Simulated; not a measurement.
# Al-Os-Al stack of (111) layers: lattice stability ahead of a resistivity run, part 3 of 3

Question: is the lattice of Al-Os-Al stack of (111) layers stable, and if so, what are its coupling constant and resistivity?

DFT LDA, scalar-relativistic, plane waves, PAW; PAW set soft_1.

So far, lowest on path (cm⁻¹): step 4 (phonons: q 2×2×1, k 6×6×1) -123; step 5 (k-mesh 9×9×1, q mesh 3×3×1) -74.0.

## Step 6: Electron–phonon run: q 3×3×1, k 9×9×1, scattering 18×18×1

Phonons, couplings and the Boltzmann equation in one run.

input.yaml

```yaml
crystal:
  lattice:
    - [2.7663729097, 0.0, 0.0]
    - [-1.3831864548, 2.3957492161, 0.0]
    - [0.0, 0.0, 32.6490652006]
  atoms:
    - { symbol: Al, position: [0.0, 0.0, 0.1743486352] }
    - { symbol: Os, position: [0.3333333333, 0.6666666667, 0.2362170234] }
    - { symbol: Al, position: [0.6666666667, 0.3333333333, 0.2980854116] }
  periodic: [true, true, false]
kpoints:
  mp_grid: { grid: [9, 9, 1] }
hamiltonian:
  xc: lda
  pseudopotentials: { kind: paw, paw: { folder: soft_1 }, xc_functional: pbe }
scf:
  occupations: { method: methfessel_paxton, width: 0.2 }
output:
  eigenvalues: true
phonons:
  method: dfpt
  qmesh: [3, 3, 1]
  temperatures: { t_max: 1000, t_step: 50 }
  qpath:
    path:
      - [0.0, 0.0, 0.0]
      - [0.5, 0.0, 0.0]
      - [0.33333333, 0.33333333, 0.0]
      - [0.0, 0.0, 0.0]
    npoints: 10
  electrical_resistivity:
    mesh: [18, 18, 1]
    temperatures: [20.0, 50.0, 77.0, 100.0, 150.0, 200.0, 300.0, 400.0, 600.0, 800.0]
```

Command:

```console
dft run input.yaml --threads 4 --pin off --max-ram 12288MiB --backend cpu --events-out ev --progress --plain --runs-dir out
```

The log of the run:

```text
[the first part of the log is left out]
  E_hartree    = 22949.605153
  E_xc         = -307.835593
  E_vxc        = -305.693817  (∫ρ·V_xc dr)
  E_paw        = -9673.691513  (= ΣΔE_a)
  E_vpaw       = -264.668311  (= ΣTr[D̂ρ^β])
  E_aug_tail   = 0.000460  (compensation charges beyond the density's cutoff)
  E_ewald      = 20809.738211
  E_core_change = 0.474256  (= ΣΔE_core)
  E_smearing   = -0.001792  (= −TS)
  E_closure    = -0.000000  (closes the sum)
  Σ components = -12144.780434   (vs F -12144.780434, Δ=0.00e0)
--- Band table (eV; the first three rows and the last of 12) ---
  k-point 0: bands = ["-90.2679", "-49.5348", "-49.3916", "-49.3916", "-15.2099", "-13.1469", "-11.0779", "-7.0815", "-6.7319", "-6.7319", "-6.1947", "-4.1211", "-4.1211", "-1.1216", "-0.6870"]
  k-point 1: bands = ["-90.2620", "-49.5229", "-49.4741", "-49.4111", "-14.8219", "-12.9013", "-10.6677", "-7.1446", "-6.8604", "-6.4380", "-6.3263", "-4.2845", "-3.9917", "-0.8491", "-0.2612"]
  k-point 2: bands = ["-90.2470", "-49.6793", "-49.4929", "-49.4602", "-13.7495", "-12.2141", "-9.7146", "-7.7024", "-7.0174", "-6.2650", "-5.2000", "-4.6496", "-3.4722", "-0.1021", "0.7488"]
  k-point 11: bands = ["-90.2109", "-49.8704", "-49.8704", "-49.4202", "-9.0184", "-9.0184", "-8.2840", "-8.2489", "-8.2489", "-5.3896", "-3.8253", "-3.8253", "-2.1663", "-2.1663", "-1.9814"]
--- Phonons (Γ-DFPT): 6 representative perturbations + reference (Σ response iterations 27) ---
  ASR residual: 6.189e-5 → 0.000e0 eV/Å²; symmetrization residual: 8.937e-8 eV/Å²
  The last average, over the group as it would stand without the narrowing to the FFT grids, took up to 4.602e-9 eV/Å² of the zone centre's force constants
  ASR residual per site (eV/Å²): 2.99e-6 6.19e-5 2.98e-6
  Γ frequencies (cm⁻¹): 0.00 0.00 0.00 136.28 136.28 144.65 144.65 265.59 317.07
--- Phonons (arbitrary-q DFPT): 3 irreducible q on the 3×3×1 mesh ---
  q = [0.0000, 0.0000, 0.0000] (star 1, of the zone-centre solve; hermiticity 1.15e-8, symmetrization 6.99e-12, taken by the last average 2.96e-10): -0.00 -0.00 0.00 136.28 136.28 144.65 144.65 265.59 317.07
  q = [0.0000, 0.3333, 0.0000] (star 6, 9 solved perturbations on 45 of 81 k-point pairs; hermiticity 7.78e-9, symmetrization 3.91e-10, taken by the last average 1.30e-9): 48.30 116.42 137.15 197.63 208.19 251.10 285.34 296.98 331.78
  q = [0.3333, 0.3333, 0.0000] (star 2, 6 solved perturbations in 192 linear systems a pass and spin channel, the states on 45 of 81 k-point pairs; hermiticity 4.55e-9, symmetrization 1.19e-9, taken by the last average 1.63e-9): -74.03 151.68 151.68 271.71 271.71 274.67 274.67 300.44 336.83
  sum rule: each row above includes the acoustic sum rule's correction from the zone centre's row sums; it moved no ω² by more than (0.30 cm⁻¹)²
  mesh force constants: q→R imaginary residual 0.00e0; ASR residual 6.189e-5 → 0.000e0 eV/Å²; symmetrization residual 1.066e-14 eV/Å²
  interpolated dispersion: 31 rows × 9 modes
  density of states and harmonic sums: on the 27×27×1 q-mesh, interpolated from the force constants of a 3×3×1 supercell (no non-analytic term)
  largest difference from the sums on the solved wave vectors: F 7.91e-2 eV, S 1.00e-4 and C_V 2.12e-5 eV/K
  zero-point energy: 0.113515 eV/cell   skipped modes (ω ≤ 0): 26, of them read as no rigid motion or as one in doubt: 23 (3.073e-1 modes/cell left out, lowest -74.03 cm⁻¹)   left out of the sums: 3.46e-2 of the cell's modes: C_V's classical limit lies that fraction below 3 k_B per atom; for a crystal, a wire or a layer, F and S can be off by more, and a phonons.interpolated_qmesh denser along its periods is the remedy for the sampling
Error: electrical resistivity: the mode of lowest frequency at the wavevector [0.3333, 0.3333, 0.0000] is imaginary, -74.03 cm⁻¹ (written negative): the force constants describe an unstable lattice; relax the structure, enlarge phonons.supercell (under dfpt, kpoints.mp_grid), or, with a block electrical_resistivity or superconductivity, name a file of force constants under which the crystal is stable (phonons.electron_phonon_force_constants)
The harmonic force constants that this run solved are whole in <dir>
```

Wall time 69 s (4 threads of Arm Neoverse V1, shared host); peak memory 0.76 GiB.

The run ended with an error.

The program's message: “electrical resistivity: the mode of lowest frequency at the wavevector [0.3333, 0.3333, 0.0000] is imaginary, -74.03 cm⁻¹ (written negative): the force constants describe an unstable lattice; relax th …”

The run stops because a mode is imaginary on the scattering mesh, where no scattering rate is defined; denser k meshes, other smearings and, between solved wavevectors, finer q meshes show whether the instability is real.

## Step 7: Outcome

```json
{
  "phonon run of the rows without a label of their own": "LDA, q 3×3×1, k 9×9×1",
  "softest mode on the q mesh": "-74 cm⁻¹ at q = (0.333, 0.333, 0)",
  "highest frequency, solved or plainly interpolated": "368 cm⁻¹"
}
```

The lattice is dynamically unstable at this level: a mode at q = (0.333, 0.333, 0) is imaginary, 74i cm⁻¹, so no harmonic coupling constant or resistivity is defined for this structure. These meshes are coarse, and single modes of a metal can move by tens of cm⁻¹ with the k mesh. The coarser mesh found an imaginary mode at another wavevector, which this mesh lacks. Spin–orbit coupling, left out here, matters for Os. The PAW files were made for PBE; under other functionals the run regenerates their frozen core. The structure was built by hand as an ordered model, and its stability against other phases was not tested.

[Logs are printed without paths, hosts, clocks, repeated set-up lines and the standing remarks that a program may print on its own settings, such as how far it seeks lower states.]

[Hosts, paths, dates, database ids (printed as entryN), source tags and the programs' standing remarks are cut or masked in the printed files.]
